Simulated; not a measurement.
# λ, α²F and ρ(T) of Ag-Zn stack of (111) layers

How good a conductor is Ag-Zn stack of (111) layers when only phonons scatter, and how much computing does the answer need?

Calculated with an electronic-structure code; DFT PBEsol, scalar-relativistic, plane waves, PAW; PAW set soft_1.

**1. Starting point**

The cell holds 2 atoms: 1 Ag and 1 Zn. Cell: a = 2.776 Å, b = 2.776 Å, c = 13.267 Å, α = 90.0°, β = 90.0°, γ = 120.0°. Vacuum lies along c.

**2. Relaxing cell and atoms**

The structure is brought to rest under this functional.

Input file input.yaml:

```yaml
crystal:
  lattice:
    - [2.77596, 0.0, 0.0]
    - [-1.38798, 2.40405, 0.0]
    - [0.0, 0.0, 13.26656]
  atoms:
    - { symbol: Ag, position: [0.0, 0.0, 0.4145762] }
    - { symbol: Zn, position: [0.33333333, 0.66666667, 0.5854238] }
  periodic: [true, true, false]
kpoints:
  mp_grid: { grid: [12, 12, 1] }
hamiltonian:
  xc: pbesol
  pseudopotentials: { kind: paw, paw: { folder: soft_1 }, xc_functional: pbe }
scf:
  occupations: { method: gaussian, width: 0.1 }
output:
  forces: true
  stress: true
  eigenvalues: true
  write_density: true
  write_potential: true
  elf: true
  volumetric_format: npy
relax:
  adjacent_minimum: "off"
  f_tol: 0.005
  max_steps: 80
  cell: { stress_2d_tol: 0.02 }
```

The run is started by

```console
> dft run input.yaml --threads 4 --pin off --max-ram 20480MiB --backend cpu --events-out ev --progress --plain --runs-dir out
```

Numbers of over 12 decimals in the logs are rounded to 6 here.

Log:

```text
Warning: crystal.periodic: the lattice vector that does not repeat stood 0.000° off the slab's normal, 13.267 Å along it as the deck builds it. The run solves the slab on a vector along the normal, 28.333 Å long, with every atom where it was (on the deck's vector they left 11.00 Å outside them, and the widest stretch free of ions among them is 2.27 Å). A fractional position that the run reports is one of the run's ce [...]
crystal.periodic: the lattice vector that does not repeat stood 0.000° off the slab's normal, 13.267 Å along it as the deck builds it. The run solves the slab on a vector along the normal, 28.333 Å long, with every atom where it was (on the deck's vector they left 11.00 Å outside them, and the widest stretch free of ions among them is 2.27 Å). A fractional position that the run reports is one of the run's cell, which [...]
Engine: dft, aarch64-unknown-linux-gnu
Pseudopotentials: kind: paw
Pseudopotential: Ag, paw, valence charge 19, recommended cutoff 420 eV (normal), soft_1/Ag.paw
Pseudopotential: Zn, paw, valence charge 12, recommended cutoff 420 eV (normal), soft_1/Zn.paw
Functional definition: PBEsol
  exchange = pbesol_x
  correlation = pbesol_c
Crystal: 2 atoms, lattice volume = 189.082 Å³
Basis set: ecut = 420 eV, 3707 PW (Γ), exchange–correlation on 40×40×384 points (8 copies of the dense FFT grid, shifted against one another)
Bands: 20, of which v1, the nominal top of the filled ones, is band 16 counted from 1 (15 counted from 0)
Symmetry: 6 space group operations
Space group: P3m1 (ITA 156), of the structure as read, at distance tolerance 5.7e-5 Å
k-points: 19 of 144 (time reversal used)
Non-local potential: Ag, projectors of the file, l = 0: 3, l = 1: 2, l = 2: 2, l = 3: 1
Non-local potential: Zn, projectors of the file, l = 0: 2, l = 1: 2, l = 2: 3, l = 3: 1
PAW form: soft (Blöchl's): semilocal exchange-correlation on the pseudo side does not see the compensation charge
PAW frozen core: Ag, regenerated for the run's functional, and the local potential with it (the file was generated under x = pbe(κ = 0.804, μ = 0.219515), c = pbe(β = 0.066725))
PAW frozen core: Zn, regenerated for the run's functional, and the local potential with it (the file was generated under x = pbe(κ = 0.804, μ = 0.219515), c = pbe(β = 0.066725))
PAW one-centre angular grid: Ag, 590 points (default); XC on 64 Gauss nodes
PAW one-centre angular grid: Zn, 590 points (default); XC on 64 Gauss nodes
Initial density: superposition of atomic densities (neutral atoms: chi_scale 0, normalization atom)
Initial wavefunctions: pseudopotential atomic-orbital guess
Functional: x = pbesol(κ = 0.804, μ = 0.123457), c = pbesol(β = 0.046)
SCF iter   1: F=—  HF=-10802.797620 eV  |F-HF|=—  |Δ(HF+E_count)|=         —  Δρ=2.70e-2  dr2=1.40e0  ethr=3.10e-3  ⟨swp⟩=13.8  Hψ=3265  notcnv=0
preconditioner: auto → LDOS  [metal: Δε(μ)=0.070 eV  Ē_g=9.740 eV  σ=0.100 eV  W_gap=0.35  n_scr=18 (ndim 8)  ℏωp=13.0 eV  f_vac=0.773  D(μ)=2.88/eV (n_scr^D=14)  β→1.0]
SCF iter   2: F=—  HF=-10802.848974 eV  |F-HF|=—  |Δ(HF+E_count)|=   5.14e-2  Δρ=3.52e-2  dr2=1.46e0  ethr=3.10e-3  ⟨swp⟩=3.6  Hψ=1170  notcnv=0  defer=6
SCF iter   3: F=—  HF=-10802.406092 eV  |F-HF|=—  |Δ(HF+E_count)|=   4.43e-1  Δρ=5.58e-3  dr2=3.41e-2  ethr=3.10e-3  ⟨swp⟩=3.2  Hψ=1033  notcnv=0  defer=7
SCF iter   4: F=—  HF=-10802.415164 eV  |F-HF|=—  |Δ(HF+E_count)|=   9.07e-3  Δρ=4.18e-3  dr2=1.96e-2  ethr=1.10e-4  ⟨swp⟩=2.9  Hψ=1030  notcnv=0  defer=7
SCF iter   5: F=—  HF=-10802.412397 eV  |F-HF|=—  |Δ(HF+E_count)|=   2.77e-3  Δρ=1.37e-3  dr2=2.12e-3  ethr=6.34e-5  ⟨swp⟩=3.3  Hψ=813  notcnv=0  defer=7
SCF iter   6: F=—  HF=-10802.412743 eV  |F-HF|=—  |Δ(HF+E_count)|=   3.46e-4  Δρ=3.54e-4  dr2=2.60e-4  ethr=6.83e-6  ⟨swp⟩=3.4  Hψ=928  notcnv=0  defer=7
SCF iter   7: F=—  HF=-10802.412765 eV  |F-HF|=—  |Δ(HF+E_count)|=   2.23e-5  Δρ=8.63e-5  dr2=2.90e-5  ethr=8.37e-7  ⟨swp⟩=3.3  Hψ=795  notcnv=0  defer=7
SCF iter   8: F=—  HF=-10802.412832 eV  |F-HF|=—  |Δ(HF+E_count)|=   6.71e-5  Δρ=6.39e-5  dr2=1.91e-5  ethr=9.36e-8  ⟨swp⟩=3.1  Hψ=793  notcnv=0  defer=7
SCF iter   9: F=—  HF=-10802.412830 eV  |F-HF|=—  |Δ(HF+E_count)|=   2.14e-6  Δρ=1.56e-5  dr2=1.77e-6  ethr=6.15e-8  ⟨swp⟩=2.4  Hψ=612  notcnv=0  defer=7
SCF iter  10: F=—  HF=-10802.412831 eV  |F-HF|=—  |Δ(HF+E_count)|=   7.12e-7  Δρ=6.17e-6  dr2=1.29e-7  ethr=5.72e-9  ⟨swp⟩=2.6  Hψ=660  notcnv=0  defer=7
iter 11 did not close the SCF: its close was put off until two iterations running show no level that it waits for move by more than its bar (scf_convergence_deferred on its scf_iter line)
SCF iter  11: F=-10802.412831 eV  HF=-10802.412831 eV  |F-HF|=6.38e-9  |Δ(HF+E_count)|=   1.66e-7  Δρ=2.38e-6  dr2=2.77e-8  ethr=3.23e-10  ⟨swp⟩=21.2  Hψ=4347  notcnv=0
iter 12 did not close the SCF: its close was put off until two iterations running show no level that it waits for move by more than its bar (scf_convergence_deferred on its scf_iter line)
SCF iter  12: F=-10802.412831 eV  HF=-10802.412831 eV  |F-HF|=1.04e-8  |Δ(HF+E_count)|=   1.43e-8  Δρ=8.13e-7  dr2=3.73e-9  ethr=8.95e-11  ⟨swp⟩=11.9  Hψ=3325  notcnv=0
SCF iter  13: F=-10802.412831 eV  HF=-10802.412831 eV  |F-HF|=5.00e-9  |Δ(HF+E_count)|=   7.81e-9  Δρ=2.46e-7  dr2=4.91e-10  ethr=1.20e-11  ⟨swp⟩=10.8  Hψ=3117  notcnv=0
SCF 1 converged in 13 iterations: F = -10802.412831 eV  dr2 = 4.91e-10
  greatest PAW one-centre occupation: 1.001 electrons in one spin orbital (limit 2), on the Ag atom at site 0 (counted from 0), in its partial waves of l = 0
relax step   1: F+E_penalty+E_count = -10802.41283100 eV  Δ(F+E_penalty+E_count) = +0.000e0 eV  max|allowed force component| = 9.551e-2 eV/Å  Δτ_max = 0.0000 Å  P = -2.077 N/m  Ω = 189.082 Å³  fix = [c, alpha, beta]  reactions: c -0.000 N/m  (13 SCF iters, dr2 threshold 1.00e-7 eV, accepted)
Crystal: 2 atoms, lattice volume = 183.998 Å³
Basis set: ecut = 420 eV, 3593 PW (Γ), exchange–correlation on 40×40×384 points (8 copies of the dense FFT grid, shifted against one another)
Initial density: handed on by an earlier stage of this run
Initial wavefunctions: those handed on with the density
iter 1 solved again at ethr=2.33e-5 eV; its pass at ethr=3.10e-3 eV (dr2=7.22e-3 eV) is discarded
SCF iter   1: F=—  HF=-10802.437290 eV  |F-HF|=—  |Δ(HF+E_count)|=         —  Δρ=1.32e-3  dr2=7.15e-3  ethr=2.33e-5  ⟨swp⟩=3.4  Hψ=3157  notcnv=0
preconditioner: auto → LDOS  [metal: Δε(μ)=0.096 eV  Ē_g=10.382 eV  σ=0.100 eV  W_gap=0.44  n_scr=18 (ndim 8)  ℏωp=13.1 eV  f_vac=0.774  D(μ)=2.57/eV (n_scr^D=14)  β→1.0]
[...]
SCF iter   6: F=—  HF=-10802.441015 eV  |F-HF|=—  |Δ(HF+E_count)|=   2.97e-5  Δρ=6.36e-5  dr2=3.02e-5  ethr=7.65e-7  ⟨swp⟩=1.8  Hψ=476  notcnv=0  defer=7
SCF iter   7: F=—  HF=-10802.441050 eV  |F-HF|=—  |Δ(HF+E_count)|=   3.56e-5  Δρ=2.38e-5  dr2=1.22e-6  ethr=9.75e-8  ⟨swp⟩=2.9  Hψ=656  notcnv=0  defer=7
SCF iter   8: F=—  HF=-10802.441052 eV  |F-HF|=—  |Δ(HF+E_count)|=   2.09e-6  Δρ=2.09e-5  dr2=8.66e-7  ethr=6.45e-10  ⟨swp⟩=23.2  Hψ=4961  notcnv=0
iter 9 did not close the SCF: its close was put off until two iterations running show no level that it waits for move by more than its bar (scf_convergence_deferred on its scf_iter line)
SCF iter   9: F=-10802.441052 eV  HF=-10802.441052 eV  |F-HF|=8.58e-8  |Δ(HF+E_count)|=   2.01e-7  Δρ=5.53e-6  dr2=6.18e-8  ethr=6.45e-10  ⟨swp⟩=14.7  Hψ=4107  notcnv=0
SCF iter  10: F=-10802.441052 eV  HF=-10802.441052 eV  |F-HF|=4.39e-8  |Δ(HF+E_count)|=   9.59e-8  Δρ=1.34e-6  dr2=4.44e-9  ethr=1.99e-10  ⟨swp⟩=12.6  Hψ=3642  notcnv=0
SCF 3 converged in 10 iterations: F = -10802.441052 eV  dr2 = 4.44e-9
relax step   3: F+E_penalty+E_count = -10802.44105217 eV  Δ(F+E_penalty+E_count) = -4.754e-3 eV  max|allowed force component| = 9.742e-2 eV/Å  Δτ_max = 0.0967 Å  P = +0.719 N/m  Ω = 175.651 Å³  energy of the carried Pulay correction = +1.494e-3 eV  fix = [c, alpha, beta]  reactions: c +0.000 N/m  (10 SCF iters, dr2 threshold 2.00e-7 eV, accepted)
[...]
relax step   4: F+E_penalty+E_count = -10802.44813785 eV  Δ(F+E_penalty+E_count) = -7.086e-3 eV  max|allowed force component| = 1.266e-2 eV/Å  Δτ_max = 0.0461 Å  P = -0.073 N/m  Ω = 178.961 Å³  energy of the carried Pulay correction = +1.115e-3 eV  fix = [c, alpha, beta]  reactions: c -0.000 N/m  (10 SCF iters, dr2 threshold 2.00e-7 eV, accepted)
[...]
relax step   5: F+E_penalty+E_count = -10802.44817713 eV  Δ(F+E_penalty+E_count) = -3.928e-5 eV  max|allowed force component| = 9.108e-3 eV/Å  Δτ_max = 0.0055 Å  P = +0.078 N/m  Ω = 178.787 Å³  energy of the carried Pulay correction = +1.135e-3 eV  fix = [c, alpha, beta]  reactions: c +0.000 N/m  (10 SCF iters, dr2 threshold 1.00e-8 eV, accepted)
[...]
relax step   6: F+E_penalty+E_count = -10802.44819332 eV  Δ(F+E_penalty+E_count) = -1.619e-5 eV  max|allowed force component| = 2.281e-4 eV/Å  Δτ_max = 0.0020 Å  P = +0.003 N/m  Ω = 178.898 Å³  energy of the carried Pulay correction = +1.123e-3 eV  fix = [c, alpha, beta]  reactions: c +0.000 N/m  (9 SCF iters, dr2 threshold 1.01e-8 eV, accepted)
Initial wavefunctions: pseudopotential atomic-orbital guess (no wavefunctions were taken with the density)
iter 1 solved again at ethr=1.56e-6 eV; its pass at ethr=3.10e-3 eV (dr2=4.84e-4 eV) is discarded
SCF iter   1: F=—  HF=-10802.446918 eV  |F-HF|=—  |Δ(HF+E_count)|=         —  Δρ=7.52e-5  dr2=2.83e-6  ethr=1.56e-6  ⟨swp⟩=5.0  Hψ=4772  notcnv=0
preconditioner: auto → LDOS  [metal: Δε(μ)=0.039 eV  Ē_g=10.521 eV  σ=0.100 eV  W_gap=0.21  n_scr=18 (ndim 8)  ℏωp=13.3 eV  f_vac=0.770  D(μ)=2.67/eV (n_scr^D=14)  β→1.0]
SCF iter   2: F=—  HF=-10802.446972 eV  |F-HF|=—  |Δ(HF+E_count)|=   5.41e-5  Δρ=1.17e-4  dr2=1.92e-5  ethr=9.12e-9  ⟨swp⟩=3.8  Hψ=1030  notcnv=0
SCF iter   3: F=—  HF=-10802.446970 eV  |F-HF|=—  |Δ(HF+E_count)|=   1.74e-6  Δρ=1.12e-4  dr2=1.12e-5  ethr=9.12e-9  ⟨swp⟩=3.9  Hψ=953  notcnv=0
SCF iter   4: F=—  HF=-10802.446967 eV  |F-HF|=—  |Δ(HF+E_count)|=   3.85e-6  Δρ=3.49e-5  dr2=1.39e-6  ethr=9.12e-9  ⟨swp⟩=2.7  Hψ=685  notcnv=0
SCF iter   5: F=—  HF=-10802.446966 eV  |F-HF|=—  |Δ(HF+E_count)|=   2.11e-7  Δρ=1.30e-5  dr2=4.85e-7  ethr=4.47e-9  ⟨swp⟩=2.8  Hψ=766  notcnv=0
SCF iter   6: F=—  HF=-10802.446966 eV  |F-HF|=—  |Δ(HF+E_count)|=   3.08e-8  Δρ=2.56e-6  dr2=2.43e-8  ethr=1.57e-9  ⟨swp⟩=2.6  Hψ=654  notcnv=0
SCF iter   7: F=—  HF=-10802.446966 eV  |F-HF|=—  |Δ(HF+E_count)|=   1.02e-8  Δρ=5.57e-7  dr2=8.50e-10  ethr=7.83e-11  ⟨swp⟩=3.0  Hψ=811  notcnv=0
SCF iter   8: F=—  HF=-10802.446966 eV  |F-HF|=—  |Δ(HF+E_count)|=   1.77e-9  Δρ=1.52e-7  dr2=6.28e-11  ethr=2.74e-12  ⟨swp⟩=3.5  Hψ=830  notcnv=0
SCF iter   9: F=—  HF=-10802.446966 eV  |F-HF|=—  |Δ(HF+E_count)|=  4.46e-10  Δρ=4.69e-8  dr2=5.56e-12  ethr=1.00e-12  ⟨swp⟩=1.7  Hψ=478  notcnv=0
SCF iter  10: F=—  HF=-10802.446966 eV  |F-HF|=—  |Δ(HF+E_count)|=  9.09e-11  Δρ=2.31e-8  dr2=2.58e-12  ethr=1.00e-12  ⟨swp⟩=12.7  Hψ=2883  notcnv=0
SCF iter  11: F=-10802.446966 eV  HF=-10802.446966 eV  |F-HF|=5.46e-12  |Δ(HF+E_count)|=  1.09e-11  Δρ=9.85e-9  dr2=1.75e-13  ethr=1.00e-12  ⟨swp⟩=8.3  Hψ=2132  notcnv=0
SCF 7 converged in 11 iterations: F = -10802.446966 eV  dr2 = 1.75e-13
relax step   7: F+E_penalty+E_count = -10802.44696646 eV  Δ(F+E_penalty+E_count) = +1.227e-3 eV  max|allowed force component| = 3.586e-4 eV/Å  Δτ_max = 0.0000 Å  P = +0.011 N/m  Ω = 178.898 Å³  fix = [c, alpha, beta]  reactions: c +0.000 N/m  stress off target by 1.11e-2 N/m on what of the cell is left free  SCF on the basis re-selected at this cell (its energy is not comparable with the rows above)  (11 SCF iters)
basis re-selected at this cell: Δ(F+E_penalty+E_count) = +1.227e-3 eV, ΔP = +0.008 N/m vs the last step (what re-selecting the basis moved, of the pressure what is left beyond the Pulay correction that the steps carried, after the strain that the cell walked since its last selection, with what the two solves' SCF thresholds leave and, on support functions, any second-order correction that the steps lacked; it is no m [...]
SCF converged after 11 iterations
Free energy (F): -10802.446966 eV
Harris-Foulkes:  -10802.446966 eV  (|F-HF|=5.46e-12)
Internal energy: -10802.433599 eV  (E = F + TS)
E sigma→0 (E₀):  -10802.440283 eV
Entropy (-TS):   -0.013367 eV (-6.684 meV/atom)
Fermi energy:    -4.509915 eV
--- Per-component energies (eV) ---
  E_band       = -785.558204
  E_kinetic    = 615.076076
  E_local      = -81963.907087  (includes V_loc(G=0)·N_el)
  E_nonlocal   = 853.224581
  E_hartree    = 40439.424524
  E_xc         = -235.275348
  E_vxc        = -251.492325  (∫ρ·V_xc dr)
  E_paw        = -5746.385404  (= ΣΔE_a)
  E_vpaw       = -917.308568  (= ΣTr[D̂ρ^β])
  E_aug_tail   = 0.000116  (compensation charges beyond the density's cutoff)
  E_ewald      = 35234.288847
  E_core_change = 1.120096  (= ΣΔE_core)
  E_smearing   = -0.013367  (= −TS)
  E_closure    = -0.000000  (closes the sum)
  Σ components = -10802.446966   (vs F -10802.446966, Δ=0.00e0)
--- Forces (eV/Å), atoms counted from 1 ---
  atom   1  Ag     0.00000000     0.00000000    -0.00035862
  atom   2  Zn    -0.00000000    -0.00000000     0.00035850
  max |Σ_I F_I| component: 1.27e-7 eV/Å
--- 2D stress c σ (N/m, compression-positive) ---
        0.011058      -0.000000       0.000000
       -0.000000       0.011058       0.000000
        0.000000       0.000000       0.000000
  P = ½ c Tr σ = 0.0111 N/m
--- Band table (eV; the first three rows and the last of 19) ---
  k-point 0: bands = [... 12 lower, -9.3595, -8.1237, -7.8580, -7.8580, -5.1722, -0.9001 (-0.9019°), -0.0469, 0.4458]
  k-point 1: bands = [... 12 lower, -9.2244, -8.1127, -7.9580, -7.8865, -4.8097, -0.7151 (-0.7168°), 0.1399, 0.6400]
  k-point 2: bands = [... 12 lower, -8.8409, -8.5548, -7.9635, -7.5542, -3.9240, -0.1628 (-0.1643°), 0.7004, 1.2201]
  k-point 18: bands = [... 12 lower, -9.2818, -8.3696, -2.5789, -2.3677, -2.1555, 1.2744, 1.9864, 2.4031]
  ° read free of the cell's end (the report's vacuum.weakly_bound_levels)
--- Relaxed structure (6 steps of the walk, 6 accepted, 1 SCFs on fresh bases) ---
  F+E_penalty+E_count = -10802.44696646 eV   max|allowed force component| = 3.586e-4 eV/Å   (the final SCF, on the basis selected at the relaxed cell)
  cell:  # Å, volume = 178.8978 Å³
    - [2.700163, 0.0, 0]
    - [-1.350081, 2.338410, 0]
    - [0, 0, 28.333119872512]
  atoms:
    - { symbol: Ag, position: [-2.310523278035755e-17, 1.8503717008154222e-17, 0.191683] }
    - { symbol: Zn, position: [0.333333, 0.666667, 0.276552] }
```

Wall time 24 s (4 threads of Arm Neoverse V1, shared host); peak memory 0.5 GiB.

Step by step:

| step | energy less that of the first step (eV) | largest force component (eV/Å) | volume (Å³) |
| --- | --- | --- | --- |
| 1 | 0.0000 | 0.0955 | 189.08 |
| 2 | -0.0235 | 0.1005 | 184.00 |
| 3 | -0.0282 | 0.0974 | 175.65 |
| 4 | -0.0353 | 0.0127 | 178.96 |
| 5 | -0.0353 | 0.0091 | 178.79 |
| 6 | -0.0354 | 0.0002 | 178.90 |
| 7* | -0.0341 | 0.0004 | 178.90 |

Relaxation steps marked * repeat the geometry before them on a plane-wave basis chosen anew for their cell, so energy and pressure can jump there.

Forces are held to the 6 operations that the run works with; a distortion that breaks them can't arise in this run.

| cell as run | before | after | change |
| --- | --- | --- | --- |
| a (Å) | 2.776 | 2.700 | -2.7 % |
| b (Å) | 2.776 | 2.700 | -2.7 % |

The atoms that moved most (Å, along periodic axes as changes of fractional coordinates times the final cell, across vacuum about the mean position):

```
atom     dx     dy      dz  length
 Ag1  0.000  0.000  -0.069   0.069
 Zn2  0.000  0.000   0.069   0.069
```

Final coordinates:

```xyz
2
Lattice="2.7002 0.0000 0.0000 -1.3501 2.3384 0.0000 0.0000 0.0000 28.3331" Properties=species:S:1:pos:R:3
Ag    0.0000    0.0000    5.4310
Zn    0.0000    1.5589    7.8356
```

This step gave:

| Property | Result |
| --- | --- |
| metallic on mesh | yes |
| gap on the k-mesh | 0 eV |

Electrostatic potential energy in the ca plane at fractional y = 0.000, with atoms of Ag within 0.2 Å of it. With pseudopotentials it is smooth inside the atoms' cores, unlike the true potential.

Ten even steps from '0' (-30 eV) to '9' (0 eV), each cell a mean:
```
99999999999850130278888899999999999999999999
99999999999972000588877899999999999999999999
99999999999986435788634789999999999999999999
99999999999998778888401689999999999999999999
99999999999998667888522689999999999999999999
99999999999984102688766889999999999999999999
99999999999860010378888899999999999999999999
99999999999840360178888999999999999999999999
```
Columns run along c (16.0 Å, from fractional 0.00 to 0.56 of the cell; values clipped at the 3rd and 97th percentile), rows up along a (2.7 Å). Atoms in or near the plane, at fractional coordinates: Ag at (0.19, 0.00).

ELF in the ca plane at fractional y = 0.000, with atoms of Ag within 0.2 Å of it. It is the smooth field of the valence electrons, not physical close to the nuclei.

Ten even steps from '0' (0.00) to '9' (0.80), each cell a mean:
```
00000000011235786422344443210000000000000000
00000000001224554322223333210000000000000000
00000000001222333222222233210000000000000000
00000000001122222222212223210000000000000000
00000000001122222222222233210000000000000000
00000000001223444222222333210000000000000000
00000000011235675422333443210000000000000000
00000000011235896422345543210000000000000000
```
Columns run along c (16.0 Å, from fractional 0.00 to 0.56 of the cell), rows up along a (2.7 Å). Atoms in or near the plane, at fractional coordinates: Ag at (0.19, 0.00).

Valence density in the ca plane at fractional y = 0.000, with atoms of Ag within 0.2 Å of it. It is the smooth field of the valence electrons, not physical close to the nuclei.

Values in e/Å³, 5 rows by 16 columns, each cell a mean:
```
 0  0  0  0  1 10  1  0  0  0  0  0  0  0  0  0
 0  0  0  0  0  1  0  0  0  0  0  0  0  0  0  0
 0  0  0  0  0  0  0  0  0  0  0  0  0  0  0  0
 0  0  0  0  0  3  1  0  0  0  0  0  0  0  0  0
 0  0  0  0  1 14  2  0  0  0  0  0  0  0  0  0
```
Columns run along c (16.0 Å, from fractional 0.00 to 0.56 of the cell), rows up along a (2.7 Å). Atoms in or near the plane, at fractional coordinates: Ag at (0.19, 0.00).

The relaxation ends with a largest force component of 3.6e-4 eV/Å.

**3. Relaxing tightly for phonons**

Phonons are second derivatives about the minimum, so the remaining forces must be small: the thresholds are tightened.

input.yaml, the sections that differ from step 2:

```yaml
crystal:
  lattice:
    - [2.7001629868, 0.0, 0.0]
    - [-1.3500814934, 2.3384097409, 0.0]
    - [0.0, 0.0, 28.3331198725]
  atoms:
    - { symbol: Ag, position: [0.0, 0.0, 0.1916826435] }
    - { symbol: Zn, position: [0.3333333333, 0.6666666667, 0.2765524136] }
  periodic: [true, true, false]
scf:
  occupations: { method: methfessel_paxton, width: 0.2 }
output:
  forces: true
  stress: true
  eigenvalues: true
relax:
  adjacent_minimum: "off"
  f_tol: 0.001
  max_steps: 60
  cell: { stress_2d_tol: 0.002 }
# kpoints, hamiltonian: as in step 2
```

Log:

```text
[the first part of the log is left out]
  E_vxc        = -251.489044  (∫ρ·V_xc dr)
  E_paw        = -5746.382801  (= ΣΔE_a)
  E_vpaw       = -917.303653  (= ΣTr[D̂ρ^β])
  E_aug_tail   = 0.000116  (compensation charges beyond the density's cutoff)
  E_ewald      = 35230.781999
  E_core_change = 1.120096  (= ΣΔE_core)
  E_smearing   = -0.011939  (= −TS)
  E_closure    = 0.000000  (closes the sum)
  Σ components = -10802.445540   (vs F -10802.445540, Δ=0.00e0)
--- Forces (eV/Å), atoms counted from 1 ---
[...]
-0.000000      -0.001639       0.000000
        0.000000       0.000000      -0.000000
  P = ½ c Tr σ = -0.0016 N/m
--- Band table (eV; the first three rows and the last of 19) ---
[...]
° read free of the cell's end (the report's vacuum.weakly_bound_levels)
--- Relaxed structure (2 steps of the walk, 2 accepted, 1 SCFs on fresh bases) ---
[...]
cell:  # Å, volume = 178.9055 Å³
    - [2.700221, 0, 0]
    - [-1.350111, 2.338460, 0]
    - [0, 0, 28.3331198725]
  atoms:
    - { symbol: Ag, position: [0, -3.700743415524894e-17, 0.191673] }
    - { symbol: Zn, position: [0.333333, 0.666667, 0.276562] }
```

It took 8.9 s on 4 threads; peak memory 0.48 GiB.

Little changed from the start: no atom moved by 0.005 Å and no cell edge by 0.1 %.

(Continued in part 2 of 3.)

[Logs are printed without paths, hosts, clocks, repeated set-up lines and the standing remarks that a program may print on its own settings, such as how far it seeks lower states.]

[Hosts, paths, dates, database ids (printed as entryN), source tags and the programs' standing remarks are cut or masked in the printed files.]
